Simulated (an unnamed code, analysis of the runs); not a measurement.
# linear Nb chain: one bond drawn out, part 2 of 3

Wanted: the passage from contact to tunnelling in a linear Nb chain.

unnamed code; DFT revPBE, plane waves, PAW; relaxation of a chain's period (the session's first sound run).

So far. Step 2 (Relaxation of atoms and period): The cell's length comes to 2.325 Å with no moment. That is -24 % against the start, more than a small adjustment. Step 3 (The wire at its relaxed period): At the computed energy nearest the Fermi level there are 6 channels a spin, and the thermal average gives 6.00 G₀.

## (4) Transmission, stretch of the bond -0.2 Å, k-mesh 1×1×5

This step: DFT revPBE, plane waves, PAW; transmission of a junction in a chain (unnamed code).

System of this step: linear Nb chain. The cell holds 12 atoms: 12 Nb. Cell: a = 7.500 Å, b = 7.500 Å, c = 27.703 Å, α = 90.0°, β = 90.0°, γ = 90.0°. Vacuum lies along a and b. The structure's axis is c.

The cell is now read as a scatterer between two semi-infinite leads, named by two sites one period apart. The scattering states in its self-consistent potential are matched to the leads' states at each energy. One point across is taken, as for a wire in vacuum.

The input, input.yaml:

```yaml
crystal:
  lattice:
    - [7.5, 0.0, 0.0]
    - [0.0, 7.5, 0.0]
    - [0.0, 0.0, 27.7030506747]
  atoms:
    - { symbol: Nb, position: [0.5, 0.5, 0.0] }
    - { symbol: Nb, position: [0.5, 0.5, 0.083934952] }
    - { symbol: Nb, position: [0.5, 0.5, 0.167869904] }
    - { symbol: Nb, position: [0.5, 0.5, 0.251804855] }
    - { symbol: Nb, position: [0.5, 0.5, 0.335739807] }
    - { symbol: Nb, position: [0.5, 0.5, 0.419674759] }
    - { symbol: Nb, position: [0.5, 0.5, 0.496390289] }
    - { symbol: Nb, position: [0.5, 0.5, 0.580325241] }
    - { symbol: Nb, position: [0.5, 0.5, 0.664260193] }
    - { symbol: Nb, position: [0.5, 0.5, 0.748195145] }
    - { symbol: Nb, position: [0.5, 0.5, 0.832130096] }
    - { symbol: Nb, position: [0.5, 0.5, 0.916065048] }
kpoints:
  mp_grid: { grid: [1, 1, 5] }
scf:
  occupations: { method: fermi_dirac, width: 0.05 }
hamiltonian:
  xc: revpbe
output:
  transmission:
    e_range: [-2, 2]
    de: 0.035
    kmesh: [1, 1]
    reduced_basis: true
    leads: [[11, 0]]
  dos: { projected: true, e_range: [-4, 3] }
  write_potential: true
  write_density: true
  volumetric_format: npy
```

Command:

```bash
dft run input.yaml --threads 4 --pin off --max-ram 8192MiB --backend cpu --events-out ev --progress --plain --runs-dir out
```

Numbers of over 12 decimals in the logs are rounded to 6 here.

Output:

```text
[...]
Crystal: 12 atoms, lattice volume = 1558.297 Å³
Basis set: ecut = 420 eV, 30429 PW (Γ)
Bands: 94, of which v1, the nominal top of the filled ones, is band 78 counted from 1 (77 counted from 0)
Symmetry: 16 space group operations
[...]
k-points: 3 of 5
[...]
SCF iter   1: F=—  HF=-54636.425516 eV  |F-HF|=—  |Δ(HF+E_count)|=         —  Δρ=8.43e-3  dr2=1.66e0  ethr=1.77e-3  ⟨swp⟩=7.0  Hψ=1083  notcnv=0
[...]
SCF iter  10: F=-54636.222200 eV  HF=-54636.222200 eV  |F-HF|=6.86e-8  |Δ(HF+E_count)|=   3.75e-7  Δρ=1.18e-6  dr2=2.97e-8  ethr=6.41e-11  ⟨swp⟩=8.0  Hψ=826  notcnv=0
SCF 1 converged in 10 iterations: F = -54636.222200 eV  dr2 = 2.97e-8
[...]
transmission: 35 of 210 steps passed
transmission: 70 of 210 steps passed
[...]
transmission: 210 of 210 steps passed
WARN: The output density's exchange-correlation potential varies sharply where the density is thin. Do not read a vacuum level from v_tot or v_xc, or from such a field of the output density. On a cell that repeats whose density bears no net charge and no dipole along the vacuum's axis use v_es (v_loc + v_h of the components); under efield.dipole_correction with no amplitude use v_es + v_field, which holds any externa [...]
SCF converged after 10 iterations
Free energy (F): -54636.222200 eV
[...]
Internal energy: -54635.968014 eV  (E = F + TS)
E sigma→0 (E₀):  -54636.095107 eV
Entropy (-TS):   -0.254186 eV (-21.182 meV/atom)
Fermi energy:    -0.909970 eV
[...]
--- Band table (eV) ---
  k-point 0: bands = [... 74 lower, -1.1704, -1.1606, -1.0733, -1.0733, -0.8676, -0.8388, -0.8274, -0.8248, ... 12 higher]
  k-point 1: bands = [... 74 lower, -1.1208, -1.0275, -0.9451, -0.9042, -0.9035, -0.8321, -0.8321, -0.7537, ... 12 higher]
  k-point 2: bands = [... 74 lower, -1.1039, -1.0601, -1.0258, -0.9826, -0.6511, -0.6146, -0.5545, -0.5545, ... 12 higher]
--- Transmission ---
  basis      : 497 plane waves across, 35 finite elements along
  points     : 1, standing for a mesh of 1 x 1
[...]
crystal 0  : Nb1, at the sites [11, 0], period 2.3253 Å, over 27.90 Å; its Hamiltonian steps by up to 1.5 meV
[...]
filled         : 0.6 meV over the level at which it is neutral
    channels       : 6.000000e0 a spin
[...]
junction   : crystal 0 to crystal 0, -0.46 to 24.91 Å
    transmission   : 5.730163e0 a spin
    error estimate : 2.409180e-3 a spin from the reduction of the transverse basis, at the most 3.810226e-3 at -0.285000 eV
    conductance    : 7.8868e14 S/m² at 300 K (7.8864e14 on every other energy)
    error estimate : 0.0 % from the energy spacing and 0.0 % from band edges of the leads and from resonances (wavevectors taken as independent; lower de), 0.0 % from the reduction of the transverse basis, 0.0 % from the steps of its leads' Hamiltonians or their offsets (lay more layers), 0.0 % from the distance to neutral
    resistance     : 5.7980e-5 Ω µm² beyond half of each lead's own
```

Elapsed: 25 s, on 4 threads of Intel Xeon 6975P-C (Granite Rapids), shared host; peak memory 2.4 GiB; 92 s of CPU time.

Numbers from this step:

```
energy at zero smearing                                      : -54636.0951 eV
transmission at the energy nearest the Fermi level, one spin : 5.730
step of the lead's Hamiltonian                               : 1.5 meV
conductance of the junction                                  : 5.726 G₀
```

Transmission, one spin against energy, zero at the Fermi level:

```csv
energy (eV),"transmission, one spin"
-2.000,2.67
-1.895,2.72
-1.790,2.75
-1.685,2.76
-1.615,2.75
-1.510,2.60
-1.405,3.29
-1.300,3.51
-1.195,3.60
-1.090,3.65
-0.985,3.69
-0.915,3.71
-0.810,3.73
-0.705,3.75
-0.600,3.77
-0.495,3.78
-0.390,4.45
-0.285,5.49
-0.215,5.60
-0.110,5.71
-0.005,5.73
0.100,5.71
0.205,5.67
0.310,5.64
0.415,5.62
0.485,5.60
0.590,5.58
0.695,5.54
0.800,5.49
0.905,5.44
1.010,5.38
1.115,5.32
1.185,5.29
1.290,5.23
1.395,5.18
1.500,5.12
1.605,5.06
1.710,4.96
1.815,4.79
1.885,4.59
```

The open channels of the lead, one spin by energy, zero at the Fermi level:

```csv
energy (eV),"open channels of the lead, one spin"
-2.00,3
-1.90,3
-1.79,3
-1.69,3
-1.58,3
-1.48,3
-1.37,4
-1.23,4
-1.12,4
-1.02,4
-0.92,4
-0.81,4
-0.70,4
-0.60,4
-0.49,4
-0.39,5
-0.28,6
-0.18,6
-0.07,6
-0.01,6
0.07,6
0.17,6
0.28,6
0.38,6
0.48,6
0.59,6
0.69,6
0.80,6
0.91,6
1.01,6
1.11,6
1.22,6
1.36,6
1.47,6
1.57,6
1.68,6
1.78,6
1.89,6
1.99,6
```

Projected DOS an atom over height of the atomic layer and energy from the Fermi level. Layers: Nb Nb Nb Nb Nb Nb Nb Nb Nb Nb Nb Nb (hydrogen named only where alone); broadened by a Gaussian of 0.15 eV, since few k-points sample the long cell.

Ten even steps from '_' (0.00 states/eV) to '@' (3.30 states/eV), each cell a mean:
```
..::....::....::....::..
==**--++**----**++--**==
++**++++**====**++++**++
++++**++**====**++**++++
******++##====##++******
########%%++++%%########
@@%%@@%%%%####%%%%@@%%@@
@@@@@@%%@@@@@@@@%%@@@@@@
========**++++**========
--------==::::==--------
==++======----======++==
==++====++====++====++==
--::--==--------==--::--
--::::--::::::::--::::--
::--==--::::::::--==--::
==++++--::::::::--++++==
++==----==****==----==++
::::::::==####==::::::::
..........::::..........
________________________
________________________
________________________
```
Columns: height of the atomic layer (Å) from 2.3e-9 to 25.4; rows upwards: energy from the Fermi level (eV) from -3.98 to 1.47.

By hand: the program gives 7.8868 × 10^14 S/m² over the cell's cross-section of 56.25 Å² = 5.625 × 10^-19 m², so one cell conducts 4.436 × 10^-4 S. Divided by G0 = 2e²/h = 7.748 × 10^-5 S this is 5.73 G0, a resistance of 2.25 kΩ.

The conductance is 5.73 G₀, with 6 channels a spin open in the lead. The lead's Hamiltonian steps by 1.5 meV, which the program lets pass, though it counts in the error estimate.

## (5) Transmission between the leads, stretch of the bond 0.3 Å, k-mesh 1×1×5

The bond is now opened by 0.3 Å, the other bonds kept.

The cell differs from the one that the last finished run ended in (c 27.703 → 28.203 Å).

input.yaml, the sections that differ from step 4:

```yaml
crystal:
  lattice:
    - [7.5, 0.0, 0.0]
    - [0.0, 7.5, 0.0]
    - [0.0, 0.0, 28.2030506747]
  atoms:
    - { symbol: Nb, position: [0.5, 0.5, 0.0] }
    - { symbol: Nb, position: [0.5, 0.5, 0.082446904] }
    - { symbol: Nb, position: [0.5, 0.5, 0.164893809] }
    - { symbol: Nb, position: [0.5, 0.5, 0.247340713] }
    - { symbol: Nb, position: [0.5, 0.5, 0.329787618] }
    - { symbol: Nb, position: [0.5, 0.5, 0.412234522] }
    - { symbol: Nb, position: [0.5, 0.5, 0.505318574] }
    - { symbol: Nb, position: [0.5, 0.5, 0.587765478] }
    - { symbol: Nb, position: [0.5, 0.5, 0.670212382] }
    - { symbol: Nb, position: [0.5, 0.5, 0.752659287] }
    - { symbol: Nb, position: [0.5, 0.5, 0.835106191] }
    - { symbol: Nb, position: [0.5, 0.5, 0.917553096] }
# kpoints, scf, hamiltonian, output: as in step 4
```

Output:

```text
[...]
Crystal: 12 atoms, lattice volume = 1586.422 Å³
Basis set: ecut = 420 eV, 31071 PW (Γ)
Bands: 94, of which v1, the nominal top of the filled ones, is band 78 counted from 1 (77 counted from 0)
Symmetry: 16 space group operations
[...]
k-points: 3 of 5
[...]
SCF iter   1: F=—  HF=-54636.525999 eV  |F-HF|=—  |Δ(HF+E_count)|=         —  Δρ=9.46e-3  dr2=7.29e0  ethr=1.77e-3  ⟨swp⟩=6.7  Hψ=1085  notcnv=0
[...]
SCF iter  11: F=-54636.221095 eV  HF=-54636.221095 eV  |F-HF|=1.88e-8  |Δ(HF+E_count)|=   8.62e-8  Δρ=9.25e-7  dr2=4.03e-8  ethr=6.41e-11  ⟨swp⟩=1.0  Hψ=657  notcnv=0
SCF 1 converged in 11 iterations: F = -54636.221095 eV  dr2 = 4.03e-8
[...]
transmission: 35 of 210 steps passed
transmission: 70 of 210 steps passed
[...]
transmission: 210 of 210 steps passed
[...]
SCF converged after 11 iterations
Free energy (F): -54636.221095 eV
[...]
Internal energy: -54635.959956 eV  (E = F + TS)
E sigma→0 (E₀):  -54636.090526 eV
Entropy (-TS):   -0.261138 eV (-21.762 meV/atom)
Fermi energy:    -0.950035 eV
[...]
--- Band table (eV) ---
  k-point 0: bands = [... 74 lower, -1.2048, -1.1633, -1.0710, -1.0710, -0.9057, -0.8939, -0.8638, -0.8631, ... 12 higher]
  k-point 1: bands = [... 74 lower, -1.1751, -1.1297, -1.0157, -0.9709, -0.9276, -0.8711, -0.8711, -0.7914, ... 12 higher]
  k-point 2: bands = [... 74 lower, -1.1207, -1.0757, -1.0439, -0.9986, -0.7012, -0.6638, -0.6634, -0.6221, ... 12 higher]
--- Transmission ---
  basis      : 497 plane waves across, 35 finite elements along
  points     : 1, standing for a mesh of 1 x 1
[...]
filled         : 16.2 meV over the level at which it is neutral
    channels       : 6.000000e0 a spin
[...]
junction   : crystal 0 to crystal 0, -0.46 to 25.41 Å
    transmission   : 5.401824e0 a spin
[...]
conductance    : 7.4259e14 S/m² at 300 K (7.4250e14 on every other energy)
[...]
resistance     : 1.3668e-4 Ω µm² beyond half of each lead's own
```

The job ended after 26 s (4 threads; peak memory 2.4 GiB).

Numbers from this step:

```yaml
energy_at_zero_smearing: -54636.0905 eV
transmission_at_the_energy_nearest_the_fermi_level_one_spin: 5.402
step_of_the_lead_s_hamiltonian: 2.8 meV
conductance_of_the_junction: 5.391 G₀
```

Transmission, one spin against energy, zero at the Fermi level:

```csv
energy (eV),"transmission, one spin"
-2.000,2.16
-1.895,2.27
-1.790,2.37
-1.685,2.44
-1.615,2.47
-1.510,2.50
-1.405,2.73
-1.300,3.03
-1.195,3.15
-1.090,3.23
-0.985,3.31
-0.915,3.35
-0.810,3.40
-0.705,3.44
-0.600,3.48
-0.495,3.51
-0.390,3.89
-0.285,4.96
-0.215,5.14
-0.110,5.33
-0.005,5.40
0.100,5.36
0.205,5.27
0.310,5.19
0.415,5.14
0.485,5.10
0.590,5.04
0.695,4.95
0.800,4.86
0.905,4.77
1.010,4.69
1.115,4.63
1.185,4.60
1.290,4.57
1.395,4.54
1.500,4.52
1.605,4.50
1.710,4.44
1.815,4.31
1.885,4.18
```

Projected DOS an atom over height of the atomic layer and energy from the Fermi level. Layers: Nb Nb Nb Nb Nb Nb Nb Nb Nb Nb Nb Nb (hydrogen named only where alone); broadened by a Gaussian of 0.15 eV, since few k-points sample the long cell.

Ten even steps from '0' (0.00 states/eV) to '9' (3.66 states/eV), each cell a mean:
```
010011001011
253355335244
465377356455
546366364555
656488465655
666699666666
878899887888
888788788888
444344344444
332333323333
343444434344
454444445444
432333323422
212333321222
223433432233
455422455433
444311344444
111111111111
111000011111
000000000000
000000000000
000000000000
```
Columns: height of the atomic layer (Å) from 2.33 to 28.2 (not evenly spaced); rows upwards: energy from the Fermi level (eV) from -3.98 to 1.47.

The conductance is 5.39 G₀, with 6 channels a spin open in the lead. The conductance is 0.94 times that of the last run that gave one. The lead's Hamiltonian steps by 2.8 meV, which the program lets pass, though it counts in the error estimate.

## (6) Landauer integrals

This step: Landauer integrals over the computed T(E), interpolated linearly between its energies (analysis of the runs above).

Conductance and thermopower are moments of T(E) over the thermal window; sliding the window along E stands for a gate that leaves T(E) rigid.

This step gave:

```
conductance at 300 K, interpolated from T(E) : 5.390 G₀
thermopower at 300 K                         : -0.06665 μV/K
Lorenz number over L0                        : 0.9933
```

T(E) held rigid; rough near sharp steps of T(E). Conductance at 300 K against shift of the leads' level:

```csv
shift of the leads' level (eV),conductance at 300 K (G₀)
-1.65,2.45
-1.55,2.49
-1.45,2.59
-1.40,2.74
-1.30,3.01
-1.20,3.14
-1.10,3.22
-1.05,3.26
-0.95,3.33
-0.85,3.38
-0.75,3.43
-0.65,3.46
-0.60,3.48
-0.50,3.52
-0.40,3.89
-0.30,4.78
-0.20,5.16
-0.15,5.26
-0.05,5.38
0.05,5.38
0.15,5.32
0.20,5.28
0.30,5.20
0.40,5.14
0.50,5.09
0.60,5.03
0.65,4.99
0.75,4.90
0.85,4.81
0.95,4.73
1.05,4.67
1.10,4.64
1.20,4.60
1.30,4.56
1.40,4.54
1.45,4.53
1.55,4.51
1.65,4.48
```

T(E) held rigid; rough near sharp steps of T(E). Table of thermopower at 300 K by shift of the leads' level:

```csv
shift of the leads' level (eV),thermopower at 300 K (μV/K)
-1.6,-1.18
-1.4,-8.53
-1.2,-2.24
-1.0,-1.50
-0.8,-0.932
-0.6,-0.695
-0.4,-14.2
-0.2,-3.39
0.0,-0.0667
0.2,1.10
0.4,0.767
0.6,1.06
0.8,1.33
1.0,1.02
1.2,0.619
1.4,0.317
1.6,0.594
```

The two levels move by half the bias each and T(E) is held rigid. The current from the zero-bias T(E) by bias:

```csv
bias (V),current from the zero-bias T(E) (μA)
0.000,0
0.100,41.7
0.200,83.3
0.300,124
0.400,165
0.500,205
0.600,245
0.700,282
0.800,318
0.900,353
1.000,386
1.100,419
1.200,452
1.300,485
1.400,518
1.500,550
1.600,582
1.700,614
1.800,646
1.900,677
2.000,708
```

By hand, Mott's formula: S = −(π²k²T/3e) d ln T/dE, and π²k²T/3e = 7.33 μV/K × eV at 300 K. The computed T is 5.37 at -0.075 eV and 5.38 at +0.065 eV, so d ln T/dE ≈ 0.0112 per eV and S ≈ -0.0822 μV/K, against -0.0667 from the integrals.

The thermopower is -0.0667 μV/K. The Lorenz ratio is 0.99, where the Wiedemann-Franz law gives 1. Moving the level by up to 0.1 eV either way gives -1.6 to 0.87 μV/K.

## (7) Transmission, stretch of the bond 0.7 Å, k-mesh 1×1×5

This step: DFT revPBE, plane waves, PAW; transmission of a junction in a chain (unnamed code).

The bond is now opened by 0.7 Å, the other bonds kept.

The cell differs from the one that the last finished run ended in (c 28.203 → 28.603 Å).

input.yaml, the sections that differ from step 5:

```yaml
crystal:
  lattice:
    - [7.5, 0.0, 0.0]
    - [0.0, 7.5, 0.0]
    - [0.0, 0.0, 28.6030506747]
  atoms:
    - { symbol: Nb, position: [0.5, 0.5, 0.0] }
    - { symbol: Nb, position: [0.5, 0.5, 0.081293924] }
    - { symbol: Nb, position: [0.5, 0.5, 0.162587848] }
    - { symbol: Nb, position: [0.5, 0.5, 0.243881771] }
    - { symbol: Nb, position: [0.5, 0.5, 0.325175695] }
    - { symbol: Nb, position: [0.5, 0.5, 0.406469619] }
    - { symbol: Nb, position: [0.5, 0.5, 0.512236457] }
    - { symbol: Nb, position: [0.5, 0.5, 0.593530381] }
    - { symbol: Nb, position: [0.5, 0.5, 0.674824305] }
    - { symbol: Nb, position: [0.5, 0.5, 0.756118229] }
    - { symbol: Nb, position: [0.5, 0.5, 0.837412152] }
    - { symbol: Nb, position: [0.5, 0.5, 0.918706076] }
# kpoints, scf, hamiltonian, output: as in step 5
```

Output:

```text
[...]
Crystal: 12 atoms, lattice volume = 1608.922 Å³
Basis set: ecut = 420 eV, 31455 PW (Γ)
Bands: 94, of which v1, the nominal top of the filled ones, is band 78 counted from 1 (77 counted from 0)
Symmetry: 16 space group operations
[...]
k-points: 3 of 5
[...]
basis      : 497 plane waves across, 36 finite elements along
  points     : 1, standing for a mesh of 1 x 1
[...]
filled         : 39.5 meV over the level at which it is neutral
    channels       : 6.000000e0 a spin
[...]
junction   : crystal 0 to crystal 0, -0.46 to 25.81 Å
    transmission   : 3.574607e0 a spin
[...]
conductance    : 4.8776e14 S/m² at 300 K (4.8744e14 on every other energy)
[...]
resistance     : 8.4025e-4 Ω µm² beyond half of each lead's own
[key lines of the parts left out:]
SCF converged after 12 iterations
Free energy (F): -54635.851388 eV
Fermi energy:    -0.974684 eV
```

It took 28 s on 4 threads; peak memory 2.5 GiB.

The conductance is 3.54 G₀, with 6 channels a spin open in the lead. The conductance is 0.66 times that of the last run that gave one. The lead's Hamiltonian steps by 8.2 meV, which the program lets pass, though it counts in the error estimate.

## (8) Transmission, stretch of the bond 1.2 Å, k-mesh 1×1×5

The bond is now opened by 1.2 Å, the other bonds kept.

The cell differs from the one that the last finished run ended in (c 28.603 → 29.103 Å).

input.yaml, the sections that differ from step 7:

```yaml
crystal:
  lattice:
    - [7.5, 0.0, 0.0]
    - [0.0, 7.5, 0.0]
    - [0.0, 0.0, 29.1030506747]
  atoms:
    - { symbol: Nb, position: [0.5, 0.5, 0.0] }
    - { symbol: Nb, position: [0.5, 0.5, 0.079897267] }
    - { symbol: Nb, position: [0.5, 0.5, 0.159794535] }
    - { symbol: Nb, position: [0.5, 0.5, 0.239691802] }
    - { symbol: Nb, position: [0.5, 0.5, 0.31958907] }
    - { symbol: Nb, position: [0.5, 0.5, 0.399486337] }
    - { symbol: Nb, position: [0.5, 0.5, 0.520616395] }
    - { symbol: Nb, position: [0.5, 0.5, 0.600513663] }
    - { symbol: Nb, position: [0.5, 0.5, 0.68041093] }
    - { symbol: Nb, position: [0.5, 0.5, 0.760308198] }
    - { symbol: Nb, position: [0.5, 0.5, 0.840205465] }
    - { symbol: Nb, position: [0.5, 0.5, 0.920102733] }
# kpoints, scf, hamiltonian, output: as in step 7
```

Output:

```text
[...]
Crystal: 12 atoms, lattice volume = 1637.047 Å³
Basis set: ecut = 420 eV, 32017 PW (Γ)
Bands: 94, of which v1, the nominal top of the filled ones, is band 78 counted from 1 (77 counted from 0)
Symmetry: 16 space group operations
[...]
k-points: 3 of 5
[...]
basis      : 497 plane waves across, 36 finite elements along
  points     : 1, standing for a mesh of 1 x 1
[...]
filled         : 57.6 meV over the level at which it is neutral
    channels       : 6.000000e0 a spin
[...]
junction   : crystal 0 to crystal 0, -0.46 to 26.31 Å
    transmission   : 1.846417e0 a spin
[...]
conductance    : 2.5153e14 S/m² at 300 K (2.5132e14 on every other energy)
[...]
resistance     : 2.7657e-3 Ω µm² beyond half of each lead's own
[key lines of the parts left out:]
SCF converged after 12 iterations
Free energy (F): -54635.437561 eV
Fermi energy:    -1.010157 eV
```

Elapsed: 22 s, on 4 threads; peak memory 2.5 GiB.

Table of transmission, one spin by energy, zero at the Fermi level:

energy (eV), transmission, one spin and a bar from the least value:
```
   -2.000       0.50 
   -1.790       0.66 ####
   -1.615       0.82 #######
   -1.405       1.09 #############
   -1.195       1.16 ###############
   -0.985       1.22 ################
   -0.810       1.27 #################
   -0.600       1.33 ###################
   -0.390       1.42 ####################
   -0.215       1.59 ########################
   -0.005       1.85 ##############################
    0.205       1.65 ##########################
    0.415       1.54 #######################
    0.590       1.48 ######################
    0.800       1.43 #####################
    1.010       1.45 #####################
    1.185       1.49 ######################
    1.395       1.56 ########################
    1.605       1.60 ########################
    1.640       1.60 ########################
    1.815       1.57 ########################
```

The conductance is 1.83 G₀, with 6 channels a spin open in the lead. The conductance is 0.52 times that of the last run that gave one. The lead's Hamiltonian steps by 13.0 meV, which the program lets pass, though it counts in the error estimate.

(Part 2 of 3 ends here.)

[Logs are printed without paths, hosts, clocks, repeated set-up lines and the standing remarks that a program may print on its own settings, such as how far it seeks lower states.]

[Hosts, paths, dates, database ids (printed as entryN), source tags and the programs' standing remarks are cut or masked in the printed files.]
